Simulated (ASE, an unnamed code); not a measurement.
## How settings change the result for Σ3 (111)[11-2] symmetric tilt boundary in Na2S (72 atoms)

Aim: see how far forces, energy, pressure and gap of Σ3 (111)[11-2] symmetric tilt boundary in Na2S (72 atoms) move when the settings change, and what each change costs. A setting counts as converged where the r.m.s. difference of forces stays under 1 % of the r.m.s. force.

Program: the unnamed code. Level of theory: Kohn-Sham DFT, PBE, PAW (set soft_2), plane waves. Results are calculated unless marked as measured.

## (1) Starting point

The cell holds 72 atoms: 24 S and 48 Na. Cell: a = 8.010 Å, b = 9.249 Å, c = 22.675 Å, α = 90.0°, β = 90.0°, γ = 90.0°. It derives from Na2S (fluorite-type). Antifluorite-type Na2S (a = 6.54 Å); two grains mirrored in (111), tilt axis [11-2]; 1 x 2 boundary periods, 1 lattice periods a grain, two boundaries a cell, upper grain shifted by [0.404, 0] of the boundary cell and opened by 0.01 Å, no atom removed; not relaxed, displaced by a Gaussian of 0.02 Å. Regions: lower grain, 36 atoms (12 S and 24 Na); upper grain, 36 atoms (12 S and 24 Na).

Limits known from the start: The host structure and its lattice constant were typed by rule, without a check against the phase diagram.

## (2) Plane-wave single point

The first run fixes the reference, at a cutoff of 420 eV.

File input.yaml:

```yaml
crystal:
  lattice:
    - [8.00983, 0.0, 0.0]
    - [0.0, 9.24896, 0.0]
    - [0.0, 0.0, 22.67522]
  atoms:
    - { symbol: S, position: [0.4975, 0.24894, 0.00047] }
    - { symbol: Na, position: [0.50354, 0.25095, 0.12396] }
    - { symbol: Na, position: [0.50087, 0.24768, 0.37332] }
    - { symbol: S, position: [0.83594, 0.25278, 0.1661] }
    - { symbol: Na, position: [0.83698, 0.24956, 0.29171] }
    - { symbol: Na, position: [0.83316, 0.24766, 0.04164] }
    - { symbol: S, position: [0.99953, 0.00242, 0.00013] }
    - { symbol: Na, position: [0.99678, 0.00404, 0.12325] }
    - { symbol: Na, position: [0.0003, 0.99921, 0.37444] }
    - { symbol: S, position: [0.33425, 0.9947, 0.16613] }
    - { symbol: Na, position: [0.333, 0.99893, 0.29209] }
    - { symbol: Na, position: [0.33352, 0.99909, 0.04072] }
    - { symbol: S, position: [0.66331, 0.00266, 0.33231] }
    - { symbol: Na, position: [0.66151, 1.0e-05, 0.45878] }
    - { symbol: Na, position: [0.66781, 0.00088, 0.20818] }
    - { symbol: S, position: [0.50582, 0.74897, 0.00047] }
    - { symbol: Na, position: [0.49977, 0.75296, 0.1261] }
    - { symbol: Na, position: [0.49655, 0.74992, 0.37439] }
    - { symbol: S, position: [0.82989, 0.75186, 0.16673] }
    - { symbol: Na, position: [0.83471, 0.75358, 0.29126] }
    - { symbol: Na, position: [0.83628, 0.74857, 0.0411] }
    - { symbol: S, position: [0.00214, 0.50031, 0.00185] }
    - { symbol: Na, position: [0.00339, 0.49657, 0.1247] }
    - { symbol: Na, position: [0.00461, 0.50094, 0.37477] }
    - { symbol: S, position: [0.33666, 0.49995, 0.16416] }
    - { symbol: Na, position: [0.33415, 0.4997, 0.291] }
    - { symbol: Na, position: [0.3325, 0.50024, 0.04182] }
    - { symbol: S, position: [0.66739, 0.502, 0.33192] }
    - { symbol: Na, position: [0.6683, 0.49745, 0.45717] }
    - { symbol: Na, position: [0.66325, 0.50114, 0.20923] }
    - { symbol: S, position: [0.16846, 0.24616, 0.33311] }
    - { symbol: Na, position: [0.16869, 0.25093, 0.45755] }
    - { symbol: Na, position: [0.1672, 0.24825, 0.20854] }
    - { symbol: S, position: [0.16635, 0.74713, 0.33345] }
    - { symbol: Na, position: [0.16922, 0.75007, 0.45802] }
    - { symbol: Na, position: [0.16567, 0.75188, 0.2081] }
    - { symbol: S, position: [0.90123, 0.24709, 0.50024] }
    - { symbol: Na, position: [0.90583, 0.24913, 0.8766] }
    - { symbol: Na, position: [0.90023, 0.24946, 0.62519] }
    - { symbol: S, position: [0.23945, 0.25046, 0.83244] }
    - { symbol: Na, position: [0.23737, 0.25243, 0.7093] }
    - { symbol: Na, position: [0.24208, 0.25385, 0.95727] }
    - { symbol: S, position: [0.40872, 0.99846, 0.50027] }
    - { symbol: Na, position: [0.40354, 1.0e-05, 0.87479] }
    - { symbol: Na, position: [0.40407, 0.99821, 0.62637] }
    - { symbol: S, position: [0.73651, 0.00016, 0.83126] }
    - { symbol: Na, position: [0.73841, 0.00067, 0.70827] }
    - { symbol: Na, position: [0.73817, 0.00074, 0.95993] }
    - { symbol: S, position: [0.07424, 0.99966, 0.66695] }
    - { symbol: Na, position: [0.06962, 0.00025, 0.5407] }
    - { symbol: Na, position: [0.0707, 0.00104, 0.79219] }
    - { symbol: S, position: [0.90137, 0.74854, 0.50035] }
    - { symbol: Na, position: [0.9043, 0.74957, 0.87607] }
    - { symbol: Na, position: [0.90305, 0.74834, 0.62452] }
    - { symbol: S, position: [0.23695, 0.75054, 0.83376] }
    - { symbol: Na, position: [0.23522, 0.74998, 0.70856] }
    - { symbol: Na, position: [0.23837, 0.74765, 0.95717] }
    - { symbol: S, position: [0.40982, 0.49832, 0.50102] }
    - { symbol: Na, position: [0.40416, 0.4985, 0.87434] }
    - { symbol: Na, position: [0.40512, 0.50431, 0.62493] }
    - { symbol: S, position: [0.73536, 0.5006, 0.83276] }
    - { symbol: Na, position: [0.73703, 0.50601, 0.70923] }
    - { symbol: Na, position: [0.73062, 0.49717, 0.95938] }
    - { symbol: S, position: [0.07302, 0.49973, 0.66541] }
    - { symbol: Na, position: [0.07286, 0.50055, 0.53991] }
    - { symbol: Na, position: [0.0756, 0.50025, 0.79093] }
    - { symbol: S, position: [0.57454, 0.25127, 0.66639] }
    - { symbol: Na, position: [0.57578, 0.25082, 0.54186] }
    - { symbol: Na, position: [0.57142, 0.24771, 0.79022] }
    - { symbol: S, position: [0.56702, 0.74871, 0.6668] }
    - { symbol: Na, position: [0.57343, 0.75018, 0.54001] }
    - { symbol: Na, position: [0.57263, 0.74814, 0.79243] }
kpoints:
  mp_grid: { grid: [2, 2, 1] }
hamiltonian:
  xc: pbe
scf:
  occupations: { method: gaussian, width: 0.025 }
output:
  forces: true
  stress: true
  populations: true
  dos:
    method: { smearing: { sigma: 0.1 } }
    de: 0.1
    projected:
      site_lists:
        Na: [Na]
        S: [S]
        lower_grain: [0, 1, 2, 3, 4, 5, 6, 7, 8, 9, 10, 11, 12, 13, 14, 15, 16, 17, 18, 19, 20, 21, 22, 23, 24, 25, 26, 27, 28, 29, 30, 31, 32, 33, 34, 35]
        upper_grain: [36, 37, 38, 39, 40, 41, 42, 43, 44, 45, 46, 47, 48, 49, 50, 51, 52, 53, 54, 55, 56, 57, 58, 59, 60, 61, 62, 63, 64, 65, 66, 67, 68, 69, 70, 71]
  eigenvalues: true
  write_density: true
  write_potential: true
  volumetric_format: npy
  elf: true
```

Started as:

```bash
dft run input.yaml --threads 4 --pin off --max-ram 8192MiB --backend cpu --events-out ev --progress --plain --runs-dir out
```

Numbers of over 12 decimals in the logs are rounded to 6 here.

What it wrote:

```text
Engine: dft, x86_64-unknown-linux-gnu
Pseudopotentials: kind: paw
Pseudopotential: S, paw, valence charge 6, recommended cutoff 420 eV (normal), S.paw
Pseudopotential: Na, paw, valence charge 9, recommended cutoff 420 eV (normal), Na.paw
[... 5 lines on functional and potentials left out ...]
Crystal: 72 atoms, lattice volume = 1679.839 Å³
Basis set: ecut = 420 eV, 32919 PW (Γ), exchange–correlation on 108×128×320 points (8 copies of the dense FFT grid, shifted against one another)
Bands: 360, of which v1, the nominal top of the filled ones, is band 288 counted from 1 (287 counted from 0)
Symmetry: 1 space group operations
Space group: P1 (ITA 1), of the structure as read, at distance tolerance 1.2e-4 Å
k-points: 4
[... 5 lines on functional and potentials left out ...]
Initial density: superposition of atomic densities (neutral atoms: chi_scale 0, normalization atom), corrected by the library's trained network
Initial wavefunctions: pseudopotential atomic-orbital guess
Functional: x = pbe(κ = 0.804, μ = 0.219515), c = pbe(β = 0.066725)
SCF iter   1: F=—  HF=-93069.689255 eV  |F-HF|=—  |Δ(HF+E_count)|=         —  Δρ=1.01e-3  dr2=7.45e-2  ethr=1.77e-3  ⟨swp⟩=6.2  Hψ=5296  notcnv=0  defer=115
preconditioner: auto → Resta (q_TF=auto, 2.283 Å⁻¹)  ε∞=3.0  [insulator: Δε(μ)=2.199 eV  Ē_g=8.945 eV  σ=0.025 eV  W_gap=1.00  n_scr=334 (ndim 8)  ℏωp=12.6 eV  f_vac=0.100  D(μ)=0.00/eV (n_scr^D=0)  ε∞_Penn≈3.0]
SCF iter   2: F=—  HF=-93069.641445 eV  |F-HF|=—  |Δ(HF+E_count)|=   4.78e-2  Δρ=4.37e-4  dr2=1.18e-2  ethr=1.29e-5  ⟨swp⟩=2.2  Hψ=2247  notcnv=0  defer=222
SCF iter   3: F=—  HF=-93069.639060 eV  |F-HF|=—  |Δ(HF+E_count)|=   2.38e-3  Δρ=2.03e-4  dr2=2.29e-3  ethr=2.05e-6  ⟨swp⟩=2.0  Hψ=1468  notcnv=0  defer=222
SCF iter   4: F=—  HF=-93069.638693 eV  |F-HF|=—  |Δ(HF+E_count)|=   3.67e-4  Δρ=7.32e-5  dr2=2.02e-4  ethr=3.97e-7  ⟨swp⟩=2.0  Hψ=1565  notcnv=0  defer=222
SCF iter   5: F=—  HF=-93069.638694 eV  |F-HF|=—  |Δ(HF+E_count)|=   1.25e-6  Δρ=2.51e-5  dr2=1.80e-5  ethr=3.51e-8  ⟨swp⟩=2.2  Hψ=1742  notcnv=0  defer=222
SCF iter   6: F=—  HF=-93069.640836 eV  |F-HF|=—  |Δ(HF+E_count)|=   2.14e-3  Δρ=7.92e-6  dr2=9.98e-7  ethr=3.12e-9  ⟨swp⟩=2.0  Hψ=2494  notcnv=0  defer=250
SCF iter   7: F=—  HF=-93069.640838 eV  |F-HF|=—  |Δ(HF+E_count)|=   1.35e-6  Δρ=2.44e-6  dr2=1.62e-7  ethr=1.73e-10  ⟨swp⟩=2.0  Hψ=2333  notcnv=0  defer=250
SCF iter   8: F=-93069.640838 eV  HF=-93069.640838 eV  |F-HF|=1.45e-8  |Δ(HF+E_count)|=   2.07e-7  Δρ=8.32e-7  dr2=9.64e-9  ethr=1.74e-11  ⟨swp⟩=17.2  Hψ=11032  notcnv=0
SCF 1 converged in 8 iterations: F = -93069.640838 eV  dr2 = 9.64e-9
  greatest PAW one-centre occupation: 0.999 electrons in one spin orbital (limit 2), on the Na atom at site 13 (counted from 0), in its partial waves of l = 0
SCF converged after 8 iterations
Free energy (F): -93069.640838 eV
Harris-Foulkes:  -93069.640838 eV  (|F-HF|=1.45e-8)
Internal energy: -93069.640838 eV  (E = F + TS)
E sigma→0 (E₀):  -93069.640838 eV
Fermi energy:    3.277026 eV
--- Per-component energies (eV) ---
  E_band       = -10645.138014
  E_kinetic    = 8394.620285
  E_local      = -67814.274764  (includes V_loc(G=0)·N_el)
  E_nonlocal   = 6211.920534
  E_hartree    = 24566.505057
  E_xc         = -4235.746196
  E_vxc        = -4546.929747  (∫ρ·V_xc dr)
  E_paw        = -27036.535350  (= ΣΔE_a)
  E_vpaw       = -2023.480743  (= ΣTr[D̂ρ^β])
  E_aug_tail   = -0.001317  (compensation charges beyond the density's cutoff)
  E_ewald      = -33156.129087
  E_smearing   = -0.000000  (= −TS)
  E_closure    = -0.000000  (closes the sum)
  Σ components = -93069.640838   (vs F -93069.640838, Δ=0.00e0)
--- Forces (eV/Å), atoms counted from 1 ---
  atom   1  S      2.33087430    -0.03075782     0.71859451
  atom   2  Na    -0.04775787    -0.04475482     0.04364893
  atom   3  Na    -0.04545824     0.07522459    -0.00338961
  atom   4  S     -0.05774047    -0.07857842     0.11542502
  atom   5  Na    -0.04993841     0.04170676    -0.02203160
  atom   6  Na     0.12861806     0.10448728     0.15788736
  atom   7  S      2.16114175    -0.02419384     0.56668726
  atom   8  Na     0.06846410    -0.09306612     0.07843830
  atom   9  Na    -0.13117725    -0.00727242     0.01447329
  atom  10  S     -0.06565114     0.24750875     0.08154507
  atom  11  Na     0.01450109    -0.03622386    -0.07315622
  atom  12  Na     0.10234689    -0.02187709     0.19371248
  atom  13  S      0.17492636    -0.09022680     0.08995793
  atom  14  Na     2.77400573     0.03451893    -1.13926111
[...]
atom  71  Na    -0.16145450    -0.03841989     0.26666318
  atom  72  Na    -0.06161926     0.06495493    -0.03684184
  max |Σ_I F_I| component: 9.13e-5 eV/Å
--- Stress (GPa, compression-positive) ---
        2.355703      -0.026846      -0.036136
       -0.026846      -0.081302      -0.011655
       -0.036136      -0.011655       1.063621
  P = ⅓ Tr σ = 1.1127 GPa (11.127 kbar)
--- Band table (eV) ---
  k-point 0: bands = ["-48.8595", "-48.8567", "-48.8377", "-48.8107", [... 344 levels ...], "9.3430", "9.3632", "9.3835", "9.4361", "9.4426", "9.4477", "9.4802", "9.4879", "9.4913", "9.5131", "9.5142", "9.5429"]
[...]
--- Löwdin populations: 72 sites ---
  site symbol       q [e]
     0      S      7.1791
     1     Na      8.3702
     2     Na      8.3571
[...]
71     Na      8.3671
  spilling = 0.003692 (of n_electrons = 576.000000)
```

Wall time 86 s (4 threads of AMD EPYC 7R43, shared host); peak memory 5.9 GiB.

The column dr2 measures how far the density is from self-consistency, as an energy; F and HF (Harris–Foulkes) agree once it is small.

The program notes that it cut back its work space to fit the memory limit.

Read from the output:

```yaml
free_energy: -93069.6408 eV
free_energy_per_atom: -1292.6339 eV/atom
scf_cycles: 8
pressure: 1.113 GPa
r_m_s_force_component: 0.5886 eV/Å
longest_force: 2.999 eV/Å
fermi_energy: 3.277 eV
spacing_of_highest_filled_and_lowest_empty_level: 2.265 eV
spilling_of_the_projection: 0.003692
```

The r.m.s. force component of 0.59 eV/Å and the pressure of 1.1 GPa set the scale for the differences below.

## (3) RPW86 exchange with PBE correlation+rVV10

The model changes to rPW86 exchange with PBE correlation+rVV10: the semilocal functional is swapped along with the treatment of dispersion, so the differences belong to both.

This step: Kohn-Sham DFT, rPW86 exchange with PBE correlation+rVV10, PAW (set soft_2), plane waves (unnamed code).

input.yaml, as its differences from that of step 2:

```diff
@@ -10,3 +10,4 @@
 hamiltonian:
-  xc: pbe
+  xc: { exchange: rpw86, correlation: pbe }
+  dispersion: rvv10
 scf:
@@ -16,5 +17,5 @@
   stress: true
-  populations: true
+  populations: intrinsic
   dos:
-    method: { smearing: { sigma: 0.1 } }
+    method: { smearing: { sigma: 0.15 } }
     de: 0.1
@@ -27,5 +28 @@
   eigenvalues: true
-  write_density: true
-  write_potential: true
-  volumetric_format: npy
-  elf: true
```

What it wrote:

```text
[...]
Crystal: 72 atoms, lattice volume = 1679.839 Å³
Basis set: ecut = 420 eV, 32919 PW (Γ), exchange–correlation on 120×144×360 points (8 copies of the dense FFT grid, shifted against one another)
Bands: 360, of which v1, the nominal top of the filled ones, is band 288 counted from 1 (287 counted from 0)
Symmetry: 1 space group operations
[...]
k-points: 4
[... 3 lines on functional and potentials left out ...]
rVV10 density: all electrons in the spheres
[...]
SCF iter   1: F=—  HF=-93756.650580 eV  |F-HF|=—  |Δ(HF+E_count)|=         —  Δρ=2.21e-3  dr2=1.93e-1  ethr=1.77e-3  ⟨swp⟩=6.2  Hψ=5287  notcnv=0  defer=108
[...]
SCF iter   7: F=—  HF=-93756.632153 eV  |F-HF|=—  |Δ(HF+E_count)|=   1.28e-7  Δρ=2.20e-6  dr2=1.02e-7  ethr=1.74e-11  ⟨swp⟩=14.8  Hψ=8258  notcnv=0
SCF iter   8: F=-93756.632153 eV  HF=-93756.632153 eV  |F-HF|=4.19e-9  |Δ(HF+E_count)|=   2.92e-8  Δρ=6.08e-7  dr2=5.89e-9  ethr=1.74e-11  ⟨swp⟩=3.2  Hψ=3885  notcnv=0
SCF 1 converged in 8 iterations: F = -93756.632153 eV  dr2 = 5.89e-9
[...]
SCF converged after 8 iterations
Free energy (F): -93756.632153 eV
[...]
Internal energy: -93756.632153 eV  (E = F + TS)
E sigma→0 (E₀):  -93756.632153 eV
Fermi energy:    3.115854 eV
[...]
Σ components = -93756.632153   (vs F -93756.632153, Δ=0.00e0)
--- Forces (eV/Å), atoms counted from 1 ---
  atom   1  S      2.36065216    -0.03060870     0.72711742
  atom   2  Na    -0.04775071    -0.04630741     0.04607034
  atom   3  Na    -0.04589074     0.07720828    -0.00154224
  atom   4  S     -0.05961145    -0.07768184     0.11342179
[...]
atom  72  Na    -0.06325011     0.06622647    -0.03913491
  max |Σ_I F_I| component: 1.34e-3 eV/Å
--- Stress (GPa, compression-positive) ---
        1.822769      -0.027848      -0.036402
       -0.027848      -0.653016      -0.011784
       -0.036402      -0.011784       0.491876
  P = ⅓ Tr σ = 0.5539 GPa (5.539 kbar)
--- Band table (eV) ---
[...]
--- intrinsic populations: 72 sites ---
  site symbol       q [e]
     0      S      7.2476
     1     Na      8.3860
     2     Na      8.3708
[...]
71     Na      8.3815
  spilling = -0.000000 (of n_electrons = 576.000000)
```

It took 96 s on 4 threads; peak memory 6.4 GiB.

Keys that differ from the reference: hamiltonian.dispersion = "rvv10", hamiltonian.xc removed, hamiltonian.xc.correlation = "pbe" and hamiltonian.xc.exchange = "rpw86".

Forces differ from the reference by 8.0 meV/Å r.m.s., 1.4 % of their size; the pressure by -0.56 GPa and the gap by -0.19 eV.

## (4) Cutoff 200 eV

The basis is cut, and this run measures the price in accuracy. It goes from 420 to 200 eV.

This step: Kohn-Sham DFT, PBE, PAW (set soft_2), plane waves (unnamed code).

input.yaml, as its differences from that of step 3:

```diff
@@ -10,4 +10,3 @@
 hamiltonian:
-  xc: { exchange: rpw86, correlation: pbe }
-  dispersion: rvv10
+  xc: pbe
 scf:
@@ -17,3 +16,3 @@
   stress: true
-  populations: intrinsic
+  populations: true
   dos:
@@ -28 +27,3 @@
   eigenvalues: true
+basis:
+  ecutwfc: "200 eV"
```

What it wrote:

```text
Warning: basis.ecutwfc = 200 eV is below the records' recommended 420 eV, and the density's cutoff is lower with it unless basis.ecutrho_ratio is high enough to keep the records' density cutoff: compare with a run at a higher cutoff
[...]
Crystal: 72 atoms, lattice volume = 1679.839 Å³
Basis set: ecut = 200 eV, 10799 PW (Γ), exchange–correlation on 80×90×216 points (8 copies of the dense FFT grid, shifted against one another)
Bands: 360, of which v1, the nominal top of the filled ones, is band 288 counted from 1 (287 counted from 0)
Symmetry: 1 space group operations
[...]
k-points: 4
[...]
SCF iter   1: F=—  HF=-92931.369099 eV  |F-HF|=—  |Δ(HF+E_count)|=         —  Δρ=3.97e-2  dr2=7.34e0  ethr=1.77e-3  ⟨swp⟩=5.2  Hψ=4889  notcnv=0  defer=181
[...]
SCF iter   9: F=-92923.783413 eV  HF=-92923.783413 eV  |F-HF|=9.69e-9  |Δ(HF+E_count)|=   1.57e-8  Δρ=9.12e-7  dr2=1.84e-8  ethr=1.74e-11  ⟨swp⟩=13.8  Hψ=8146  notcnv=0
SCF 1 converged in 9 iterations: F = -92923.783413 eV  dr2 = 1.84e-8
[...]
SCF converged after 9 iterations
Free energy (F): -92923.783413 eV
[...]
Internal energy: -92923.783413 eV  (E = F + TS)
E sigma→0 (E₀):  -92923.783413 eV
Fermi energy:    3.242488 eV
[...]
--- Forces (eV/Å), atoms counted from 1 ---
  atom   1  S      2.32132391    -0.03396040     0.68996796
  atom   2  Na    -0.05957808    -0.04372950     0.06126507
  atom   3  Na    -0.04170302     0.07315903    -0.00260994
  atom   4  S     -0.05458238    -0.07623798     0.11079155
  atom   5  Na    -0.05131064     0.04669032    -0.02021657
  atom   6  Na     0.14019282     0.09998426     0.13086001
  atom   7  S      2.15205106    -0.02161018     0.53782273
  atom   8  Na     0.07112071    -0.10121649     0.09645480
  atom   9  Na    -0.13383558    -0.00449706     0.03504613
  atom  10  S     -0.06383410     0.23707244     0.07857250
  atom  11  Na     0.01886642    -0.03612687    -0.07712256
  atom  12  Na     0.11434452    -0.02083426     0.19777393
  atom  13  S      0.17072438    -0.08525100     0.09252954
  atom  14  Na     2.77569720     0.02618511    -1.12690508
[...]
atom  71  Na    -0.16845483    -0.02113095     0.25659923
  atom  72  Na    -0.06565665     0.07409432    -0.03085979
  max |Σ_I F_I| component: 8.33e-3 eV/Å
--- Stress (GPa, compression-positive) ---
        1.860172      -0.026025      -0.035643
       -0.026025      -0.558978      -0.010646
       -0.035643      -0.010646       0.588528
  P = ⅓ Tr σ = 0.6299 GPa (6.299 kbar)
--- Band table (eV) ---
[...]
--- Löwdin populations: 72 sites ---
  site symbol       q [e]
     0      S      7.1711
     1     Na      8.3626
     2     Na      8.3499
[...]
71     Na      8.3592
  spilling = 0.004642 (of n_electrons = 576.000000)
```

Elapsed: 32 s, on 4 threads; peak memory 3.4 GiB; 1.9 min of CPU time.

The program notes that the cutoff lies under the one recommended for these potentials.

Forces differ from the reference by 9.6 meV/Å r.m.s., 1.6 % of their size, over a tolerance of 1 %; the energy by +2026 meV/atom, the pressure by -0.48 GPa and the gap by -0.021 eV. The setting is coarser than the default on purpose.

(Continued in part 2 of 3.)

[Logs are printed without paths, hosts, clocks, repeated set-up lines and the standing remarks that a program may print on its own settings, such as how far it seeks lower states.]

[Hosts, paths, dates, database ids (printed as entryN), source tags and the programs' standing remarks are cut or masked in the printed files.]
